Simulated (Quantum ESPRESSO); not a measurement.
# ZrO2 (fluorite type): gap and tunnelling decay against the lattice constant, part 2 of 5

How does squeezing or stretching ZrO2 (fluorite type) change its quality as a tunnel barrier?

Quantum ESPRESSO 7.5; plane-wave DFT, PBE, GBRV ultrasoft pseudopotentials.

So far: The structure; Self-consistent run, a = 4.813 Å.

**3. Complex bands with pwcond.x, a = 4.813 Å**

Level of this step: complex band structure by pwcond; plane-wave DFT, PBE, GBRV ultrasoft pseudopotentials (Quantum ESPRESSO).

ikind = 0 solves one period of the crystal for all kz, real and complex, at each energy and k across. ewind and epsproj trim the two-dimensional plane-wave basis; nz1 sets the subslabs.

a0.cbs.in reads:

```
&inputcond
  outdir = './out'
  prefixl = 'a0.scf'
  band_file = 'a0.cbs'
  ikind = 0
  ewind = 4.0
  epsproj = 1e-05
  nz1 = 7
  energy0 = 5.55
  denergy = -0.15
/
3
  0.00000000 0.00000000 1.00000000
  0.50000000 0.00000000 1.00000000
  0.50000000 0.50000000 1.00000000
45
```

Command:

```bash
OMP_NUM_THREADS=1 mpirun -n 4 pwcond.x -in a0.cbs.in > a0.cbs.out
```

What it wrote:

```text
[banner, memory and clock lines left out]
Program PWCOND v.7.5 starts

          URL

     ./out/a0.scf.save/

     IMPORTANT: XC functional enforced from input :
     Exchange-correlation= PBE
                           (   1   4   3   4   0   0   0)
     Any further DFT definition will be discarded
     Please, verify this is what you really want

     Check: negative core charge=   -0.000004

     negative rho (up, down):  1.349E-01 0.000E+00
     Reading collected, re-writing distributed wavefunctions

===== INPUT FILE containing the left lead =====

     GEOMETRY:

     lattice parameter (alat)  =       6.4313  a.u.
     the volume                =     376.1960 (a.u.)^3
     the cross section         =      41.3618 (a.u.)^2
     l of the unit cell        =       1.4142 (alat)
     number of atoms/cell      =            6
     number of atomic types    =            2

     crystal axes: (cart. coord. in units of alat)
               a(1) = (  1.0000  0.0000  0.0000 )
               a(2) = (  0.0000  1.0000  0.0000 )
               a(3) = (  0.0000  0.0000  1.4142 )

   Cartesian axes

     site n.     atom                  positions (alat units)
          1        Zr     tau(  1)=(  0.0000  0.0000  1.4142  )
          2        O      tau(  2)=(  0.5000  0.0000  0.3536  )
          3        O      tau(  3)=(  0.0000  0.5000  0.3536  )
          4        Zr     tau(  4)=(  0.5000  0.5000  0.7071  )
          5        O      tau(  5)=(  0.5000  0.0000  1.0607  )
          6        O      tau(  6)=(  0.0000  0.5000  1.0607  )

     nr1s                      =           25
     nr2s                      =           25
     nr3s                      =           40
     nr1sx                     =           25
     nr2sx                     =           25
     nr3sx                     =           40
     nr1                       =           30
     nr2                       =           30
     nr3                       =           45
     nr1x                      =           30
     nr2x                      =           30
     nr3x                      =           45

 _______________________________
  Radii of nonlocal spheres:

     type       ibeta     ang. mom.          radius (alat units)
       Zr         1         0                    0.3470
       Zr         2         0                    0.3470
       Zr         3         1                    0.3470
       Zr         4         1                    0.3470
       Zr         5         2                    0.3470
       Zr         6         2                    0.3470
       O          1         0                    0.1948
       O          2         0                    0.1948
       O          3         1                    0.1948
       O          4         1                    0.1948
       O          5         2                    0.1948
----- General information -----

----- Complex band structure calculation -----

     nrx                       =           25
     nry                       =           25
     nz1                       =            7

     energy0               =         5.5E+00
     denergy               =        -1.5E-01
     nenergy               =         45
     ecut2d                =         4.0E+01
     ewind                 =         4.0E+00
     epsproj               =         1.0E-05

     number of k_|| points=    3
                       cryst. coord.
        k(    1) = (   0.0000000   0.0000000), wk =   0.3333333
        k(    2) = (   0.5000000   0.0000000), wk =   0.3333333
        k(    3) = (   0.5000000   0.5000000), wk =   0.3333333
----- Information about left lead -----

     nocros                   =           18
     noins                    =           70
     norb                     =          106
     norbf                    =          106
     nrz                      =           40

      iorb      type   ibeta   ang. mom.   m       position (alat)
        1        1       1        0        1   taunew(   1)=(  0.0000  0.0000  0.0000)
        2        1       2        0        1   taunew(   2)=(  0.0000  0.0000  0.0000)
        3        1       3        1        1   taunew(   3)=(  0.0000  0.0000  0.0000)
        4        1       3        1        2   taunew(   4)=(  0.0000  0.0000  0.0000)
        5        1       3        1        3   taunew(   5)=(  0.0000  0.0000  0.0000)
        6        1       4        1        1   taunew(   6)=(  0.0000  0.0000  0.0000)
        7        1       4        1        2   taunew(   7)=(  0.0000  0.0000  0.0000)
        8        1       4        1        3   taunew(   8)=(  0.0000  0.0000  0.0000)
        9        1       5        2        1   taunew(   9)=(  0.0000  0.0000  0.0000)
       10        1       5        2        2   taunew(  10)=(  0.0000  0.0000  0.0000)
       11        1       5        2        3   taunew(  11)=(  0.0000  0.0000  0.0000)
       12        1       5        2        4   taunew(  12)=(  0.0000  0.0000  0.0000)
       13        1       5        2        5   taunew(  13)=(  0.0000  0.0000  0.0000)
       14        1       6        2        1   taunew(  14)=(  0.0000  0.0000  0.0000)
       15        1       6        2        2   taunew(  15)=(  0.0000  0.0000  0.0000)
       16        1       6        2        3   taunew(  16)=(  0.0000  0.0000  0.0000)
       17        1       6        2        4   taunew(  17)=(  0.0000  0.0000  0.0000)
       18        1       6        2        5   taunew(  18)=(  0.0000  0.0000  0.0000)
       19        2       1        0        1   taunew(  19)=(  0.5000  0.0000  0.3536)
       20        2       2        0        1   taunew(  20)=(  0.5000  0.0000  0.3536)
       21        2       3        1        1   taunew(  21)=(  0.5000  0.0000  0.3536)
       22        2       3        1        2   taunew(  22)=(  0.5000  0.0000  0.3536)
       23        2       3        1        3   taunew(  23)=(  0.5000  0.0000  0.3536)
       24        2       4        1        1   taunew(  24)=(  0.5000  0.0000  0.3536)
       25        2       4        1        2   taunew(  25)=(  0.5000  0.0000  0.3536)
       26        2       4        1        3   taunew(  26)=(  0.5000  0.0000  0.3536)
       27        2       5        2        1   taunew(  27)=(  0.5000  0.0000  0.3536)
       28        2       5        2        2   taunew(  28)=(  0.5000  0.0000  0.3536)
       29        2       5        2        3   taunew(  29)=(  0.5000  0.0000  0.3536)
       30        2       5        2        4   taunew(  30)=(  0.5000  0.0000  0.3536)
       31        2       5        2        5   taunew(  31)=(  0.5000  0.0000  0.3536)
       32        2       1        0        1   taunew(  32)=(  0.0000  0.5000  0.3536)
       33        2       2        0        1   taunew(  33)=(  0.0000  0.5000  0.3536)
       34        2       3        1        1   taunew(  34)=(  0.0000  0.5000  0.3536)
       35        2       3        1        2   taunew(  35)=(  0.0000  0.5000  0.3536)
       36        2       3        1        3   taunew(  36)=(  0.0000  0.5000  0.3536)
       37        2       4        1        1   taunew(  37)=(  0.0000  0.5000  0.3536)
       38        2       4        1        2   taunew(  38)=(  0.0000  0.5000  0.3536)
       39        2       4        1        3   taunew(  39)=(  0.0000  0.5000  0.3536)
       40        2       5        2        1   taunew(  40)=(  0.0000  0.5000  0.3536)
       41        2       5        2        2   taunew(  41)=(  0.0000  0.5000  0.3536)
       42        2       5        2        3   taunew(  42)=(  0.0000  0.5000  0.3536)
       43        2       5        2        4   taunew(  43)=(  0.0000  0.5000  0.3536)
       44        2       5        2        5   taunew(  44)=(  0.0000  0.5000  0.3536)
       45        1       1        0        1   taunew(  45)=(  0.5000  0.5000  0.7071)
       46        1       2        0        1   taunew(  46)=(  0.5000  0.5000  0.7071)
       47        1       3        1        1   taunew(  47)=(  0.5000  0.5000  0.7071)
       48        1       3        1        2   taunew(  48)=(  0.5000  0.5000  0.7071)
       49        1       3        1        3   taunew(  49)=(  0.5000  0.5000  0.7071)
       50        1       4        1        1   taunew(  50)=(  0.5000  0.5000  0.7071)
       51        1       4        1        2   taunew(  51)=(  0.5000  0.5000  0.7071)
       52        1       4        1        3   taunew(  52)=(  0.5000  0.5000  0.7071)
       53        1       5        2        1   taunew(  53)=(  0.5000  0.5000  0.7071)
       54        1       5        2        2   taunew(  54)=(  0.5000  0.5000  0.7071)
       55        1       5        2        3   taunew(  55)=(  0.5000  0.5000  0.7071)
       56        1       5        2        4   taunew(  56)=(  0.5000  0.5000  0.7071)
       57        1       5        2        5   taunew(  57)=(  0.5000  0.5000  0.7071)
       58        1       6        2        1   taunew(  58)=(  0.5000  0.5000  0.7071)
       59        1       6        2        2   taunew(  59)=(  0.5000  0.5000  0.7071)
       60        1       6        2        3   taunew(  60)=(  0.5000  0.5000  0.7071)
       61        1       6        2        4   taunew(  61)=(  0.5000  0.5000  0.7071)
       62        1       6        2        5   taunew(  62)=(  0.5000  0.5000  0.7071)
       63        2       1        0        1   taunew(  63)=(  0.5000  0.0000  1.0607)
       64        2       2        0        1   taunew(  64)=(  0.5000  0.0000  1.0607)
       65        2       3        1        1   taunew(  65)=(  0.5000  0.0000  1.0607)
       66        2       3        1        2   taunew(  66)=(  0.5000  0.0000  1.0607)
       67        2       3        1        3   taunew(  67)=(  0.5000  0.0000  1.0607)
       68        2       4        1        1   taunew(  68)=(  0.5000  0.0000  1.0607)
       69        2       4        1        2   taunew(  69)=(  0.5000  0.0000  1.0607)
       70        2       4        1        3   taunew(  70)=(  0.5000  0.0000  1.0607)
       71        2       5        2        1   taunew(  71)=(  0.5000  0.0000  1.0607)
       72        2       5        2        2   taunew(  72)=(  0.5000  0.0000  1.0607)
       73        2       5        2        3   taunew(  73)=(  0.5000  0.0000  1.0607)
       74        2       5        2        4   taunew(  74)=(  0.5000  0.0000  1.0607)
       75        2       5        2        5   taunew(  75)=(  0.5000  0.0000  1.0607)
       76        2       1        0        1   taunew(  76)=(  0.0000  0.5000  1.0607)
       77        2       2        0        1   taunew(  77)=(  0.0000  0.5000  1.0607)
       78        2       3        1        1   taunew(  78)=(  0.0000  0.5000  1.0607)
       79        2       3        1        2   taunew(  79)=(  0.0000  0.5000  1.0607)
       80        2       3        1        3   taunew(  80)=(  0.0000  0.5000  1.0607)
       81        2       4        1        1   taunew(  81)=(  0.0000  0.5000  1.0607)
       82        2       4        1        2   taunew(  82)=(  0.0000  0.5000  1.0607)
       83        2       4        1        3   taunew(  83)=(  0.0000  0.5000  1.0607)
       84        2       5        2        1   taunew(  84)=(  0.0000  0.5000  1.0607)
       85        2       5        2        2   taunew(  85)=(  0.0000  0.5000  1.0607)
       86        2       5        2        3   taunew(  86)=(  0.0000  0.5000  1.0607)
       87        2       5        2        4   taunew(  87)=(  0.0000  0.5000  1.0607)
       88        2       5        2        5   taunew(  88)=(  0.0000  0.5000  1.0607)
       89        1       1        0        1   taunew(  89)=(  0.0000  0.0000  1.4142)
       90        1       2        0        1   taunew(  90)=(  0.0000  0.0000  1.4142)
       91        1       3        1        1   taunew(  91)=(  0.0000  0.0000  1.4142)
       92        1       3        1        2   taunew(  92)=(  0.0000  0.0000  1.4142)
       93        1       3        1        3   taunew(  93)=(  0.0000  0.0000  1.4142)
       94        1       4        1        1   taunew(  94)=(  0.0000  0.0000  1.4142)
       95        1       4        1        2   taunew(  95)=(  0.0000  0.0000  1.4142)
       96        1       4        1        3   taunew(  96)=(  0.0000  0.0000  1.4142)
       97        1       5        2        1   taunew(  97)=(  0.0000  0.0000  1.4142)
       98        1       5        2        2   taunew(  98)=(  0.0000  0.0000  1.4142)
       99        1       5        2        3   taunew(  99)=(  0.0000  0.0000  1.4142)
      100        1       5        2        4   taunew( 100)=(  0.0000  0.0000  1.4142)
      101        1       5        2        5   taunew( 101)=(  0.0000  0.0000  1.4142)
      102        1       6        2        1   taunew( 102)=(  0.0000  0.0000  1.4142)
      103        1       6        2        2   taunew( 103)=(  0.0000  0.0000  1.4142)
      104        1       6        2        3   taunew( 104)=(  0.0000  0.0000  1.4142)
      105        1       6        2        4   taunew( 105)=(  0.0000  0.0000  1.4142)
      106        1       6        2        5   taunew( 106)=(  0.0000  0.0000  1.4142)
 ngper, shell number =          137          22
 ngper, n2d =          137         120
---  E-Ef =    5.5500000  k =    0.0000000   0.0000000
---  ie =          1  ik =          1
 Nchannels of the left tip =            1
 Right moving states:
   k1(2pi/a)   k2(2pi/a)   E-Ef (eV)
  -0.1435398  -0.0000000   5.5500000
 Left moving states:
   k1(2pi/a)   k2(2pi/a)   E-Ef (eV)
   0.1435398  -0.0000000   5.5500000

---  E-Ef =    5.4000000  k =    0.0000000   0.0000000
---  ie =          2  ik =          1
 Nchannels of the left tip =            1
 Right moving states:
   k1(2pi/a)   k2(2pi/a)   E-Ef (eV)
  -0.2196568  -0.0000000   5.4000000
 Left moving states:
   k1(2pi/a)   k2(2pi/a)   E-Ef (eV)
   0.2196568  -0.0000000   5.4000000
[... further energies and points left out ...]
---  E-Ef =   -0.9000000  k =    0.5000000   0.5000000
---  ie =         44  ik =          3
 Nchannels of the left tip =            0
 Right moving states:
   k1(2pi/a)   k2(2pi/a)   E-Ef (eV)
 Left moving states:
   k1(2pi/a)   k2(2pi/a)   E-Ef (eV)

---  E-Ef =   -1.0500000  k =    0.5000000   0.5000000
---  ie =         45  ik =          3
 Nchannels of the left tip =            0
 Right moving states:
   k1(2pi/a)   k2(2pi/a)   E-Ef (eV)
 Left moving states:
   k1(2pi/a)   k2(2pi/a)   E-Ef (eV)

Note: The following floating-point exceptions are signalling: IEEE_UNDERFLOW_FLAG IEEE_DENORMAL
Note: The following floating-point exceptions are signalling: IEEE_UNDERFLOW_FLAG IEEE_DENORMAL
Note: The following floating-point exceptions are signalling: IEEE_UNDERFLOW_FLAG IEEE_DENORMAL
Note: The following floating-point exceptions are signalling: IEEE_UNDERFLOW_FLAG IEEE_DENORMAL
```

Run time: 81 s. Hardware: 4 MPI ranks of Intel Xeon Platinum 8488C (Sapphire Rapids), shared host; peak memory 0.29 GiB; 5.4 min of CPU time.

Read from the output:

```
peak of the smallest κ at the zone centre : 0.271 Å⁻¹
energy of the peak at the zone centre     : 1.8 eV
peak of the smallest κ at (1/2, 0)        : 0.461 Å⁻¹
peak of the smallest κ at (1/2, 1/2)      : 0.541 Å⁻¹
```

K across = (0, 0) in the cell's reciprocal vectors; values within 0.0025 1/Å of each other count once, columns are sorted by size at each energy, a dash where no further value was kept. Im kz of the slowest decaying states against energy, zero at the highest filled level of the SCF mesh:

| energy (eV) | decay 1 (Å⁻¹) | decay 2 (Å⁻¹) | decay 3 (Å⁻¹) |
| --- | --- | --- | --- |
| -1.05 | 0.547 | 0.962 | 1.17 |
| -0.90 | 0.475 | 0.954 | 1.16 |
| -0.75 | 0.369 | 0.944 | 1.14 |
| -0.45 | 0.091 | 0.131 | 0.926 |
| -0.30 | 0.127 | 0.288 | 0.916 |
| -0.15 | 0.153 | 0.364 | 0.906 |
| 0.00 | 0.013 | 0.174 | 0.416 |
| 0.15 | 0.104 | 0.192 | 0.457 |
| 0.45 | 0.175 | 0.219 | 0.517 |
| 0.60 | 0.199 | 0.23 | 0.54 |
| 0.75 | 0.22 | 0.239 | 0.561 |
| 0.90 | 0.238 | 0.247 | 0.579 |
| 1.05 | 0.254 | 0.595 | 0.814 |
| 1.20 | 0.259 | 0.268 | 0.609 |
| 1.50 | 0.267 | 0.293 | 0.633 |
| 1.65 | 0.27 | 0.303 | 0.644 |
| 1.80 | 0.271 | 0.312 | 0.653 |
| 1.95 | 0.271 | 0.321 | 0.661 |
| 2.10 | 0.27 | 0.328 | 0.669 |
| 2.40 | 0.264 | 0.341 | 0.674 |
| 2.55 | 0.259 | 0.347 | 0.654 |
| 2.70 | 0.252 | 0.351 | 0.634 |
| 2.85 | 0.242 | 0.356 | 0.612 |
| 3.00 | 0.231 | 0.359 | 0.588 |
| 3.30 | 0.196 | 0.365 | 0.475 |
| 3.45 | 0.171 | 0.366 | 0.4 |
| 3.60 | 0.134 | 0.305 | 0.368 |
| 3.75 | 0.07 | 0.157 | 0.369 |
| 3.90 | 0.369 | 0.389 | 0.677 |
| 4.05 | 0.335 | 0.368 | 0.659 |
| 4.35 | 0.157 | 0.366 | 0.622 |
| 4.50 | 0.364 | 0.604 | 0.708 |
| 4.65 | 0.361 | 0.586 | 0.706 |
| 4.80 | 0.358 | 0.569 | 0.704 |
| 4.95 | 0.354 | 0.552 | 0.702 |
| 5.25 | 0.213 | 0.344 | 0.519 |
| 5.40 | 0.262 | 0.338 | 0.503 |
| 5.55 | 0.298 | 0.331 | 0.487 |

K across = (1/2, 0) in the cell's reciprocal vectors; values within 0.0025 1/Å of each other count once, columns are sorted by size at each energy, a dash where no further value was kept. Im kz of the slowest decaying states against energy, zero at the highest filled level of the SCF mesh:

| energy (eV) | decay 1 (Å⁻¹) | decay 2 (Å⁻¹) | decay 3 (Å⁻¹) |
| --- | --- | --- | --- |
| -1.05 | 0.3 | 0.523 | 1.05 |
| -0.90 | 0.324 | 0.544 | 1.04 |
| -0.75 | 0.345 | 0.563 | 1.03 |
| -0.45 | 0.125 | 0.38 | 0.595 |
| -0.30 | 0.205 | 0.394 | 0.608 |
| -0.15 | 0.258 | 0.406 | 0.62 |
| 0.00 | 0.299 | 0.416 | 0.63 |
| 0.15 | 0.333 | 0.426 | 0.639 |
| 0.45 | 0.388 | 0.441 | 0.653 |
| 0.60 | 0.41 | 0.446 | 0.658 |
| 0.75 | 0.43 | 0.451 | 0.662 |
| 0.90 | 0.448 | 0.455 | 0.665 |
| 1.05 | 0.458 | 0.465 | 0.667 |
| 1.20 | 0.46 | 0.479 | 0.668 |
| 1.50 | 0.461 | 0.504 | 0.667 |
| 1.65 | 0.461 | 0.515 | 0.666 |
| 1.80 | 0.459 | 0.524 | 0.663 |
| 1.95 | 0.457 | 0.532 | 0.661 |
| 2.10 | 0.454 | 0.539 | 0.657 |
| 2.40 | 0.445 | 0.546 | 0.651 |
| 2.55 | 0.439 | 0.546 | 0.649 |
| 2.70 | 0.431 | 0.544 | 0.647 |
| 2.85 | 0.423 | 0.538 | 0.647 |
| 3.00 | 0.414 | 0.529 | 0.647 |
| 3.30 | 0.39 | 0.5 | 0.652 |
| 3.45 | 0.376 | 0.48 | 0.655 |
| 3.60 | 0.359 | 0.455 | 0.658 |
| 3.75 | 0.34 | 0.424 | 0.662 |
| 3.90 | 0.318 | 0.386 | 0.666 |
| 4.05 | 0.292 | 0.334 | 0.664 |
| 4.35 | 0.09 | 0.219 | 0.608 |
| 4.50 | 0.162 | 0.57 | 0.684 |
| 4.65 | 0.048 | 0.517 | 0.689 |
| 4.80 | 0.39 | 0.694 | 1.58 |
| 4.95 | 0.428 | 0.699 | 1.57 |
| 5.25 | 0.46 | 0.71 | 1.55 |
| 5.40 | 0.465 | 0.716 | 1.54 |
| 5.55 | 0.467 | 0.722 | 1.53 |

K across = (1/2, 1/2) in the cell's reciprocal vectors; values within 0.0025 1/Å of each other count once, columns are sorted by size at each energy, a dash where no further value was kept. Im kz of the slowest decaying states against energy, zero at the highest filled level of the SCF mesh:

| energy (eV) | decay 1 (Å⁻¹) | decay 2 (Å⁻¹) | decay 3 (Å⁻¹) |
| --- | --- | --- | --- |
| -1.05 | 0.42 | 0.469 | 0.477 |
| -0.90 | 0.419 | 0.486 | 0.507 |
| -0.75 | 0.401 | 0.495 | 0.54 |
| -0.45 | 0.299 | 0.302 | 0.509 |
| -0.30 | 0.155 | 0.164 | 0.515 |
| -0.15 | 0.52 | 0.641 | 1.41 |
| 0.00 | 0.02 | 0.525 | 0.661 |
| 0.15 | 0.304 | 0.309 | 0.529 |
| 0.45 | 0.482 | 0.485 | 0.535 |
| 0.60 | 0.537 | 0.728 | - |
| 0.75 | 0.539 | 0.58 | 0.742 |
| 0.90 | 0.54 | 0.617 | 0.755 |
| 1.05 | 0.541 | 0.648 | 0.767 |
| 1.20 | 0.54 | 0.675 | - |
| 1.50 | 0.538 | 0.719 | 0.799 |
| 1.65 | 0.536 | 0.737 | 0.808 |
| 1.80 | 0.532 | 0.753 | - |
| 1.95 | 0.529 | 0.768 | 0.826 |
| 2.10 | 0.524 | 0.78 | 0.834 |
| 2.40 | 0.511 | 0.802 | 0.849 |
| 2.55 | 0.503 | 0.811 | 0.855 |
| 2.70 | 0.494 | 0.819 | 0.862 |
| 2.85 | 0.483 | 0.826 | 0.868 |
| 3.00 | 0.471 | 0.832 | 0.873 |
| 3.30 | 0.44 | 0.842 | 0.884 |
| 3.45 | 0.42 | 0.846 | 0.888 |
| 3.60 | 0.397 | 0.849 | - |
| 3.75 | 0.37 | 0.852 | 0.897 |
| 3.90 | 0.336 | 0.853 | 0.894 |
| 4.05 | 0.292 | 0.854 | - |
| 4.35 | 0.141 | 0.812 | 0.855 |
| 4.50 | 0.783 | 0.854 | 0.913 |
| 4.65 | 0.752 | 0.852 | 0.915 |
| 4.80 | 0.718 | 0.851 | 0.917 |
| 4.95 | 0.682 | 0.848 | 0.919 |
| 5.25 | 0.047 | 0.593 | 0.841 |
| 5.40 | 0.08 | 0.531 | 0.837 |
| 5.55 | 0.435 | 0.832 | 0.924 |

(Continued in part 3 of 5.)

[Logs are printed without paths, hosts, clocks, repeated set-up lines and the standing remarks that a program may print on its own settings, such as how far it seeks lower states.]

[Hosts, paths, dates, database ids (printed as entryN), source tags and the programs' standing remarks are cut or masked in the printed files.]

[Maps of the electrostatic potential energy from the unnamed code leave out the sawtooth potential of an applied field or a dipole correction, so their vacuum need not be flat; planar profiles and work functions include it.]
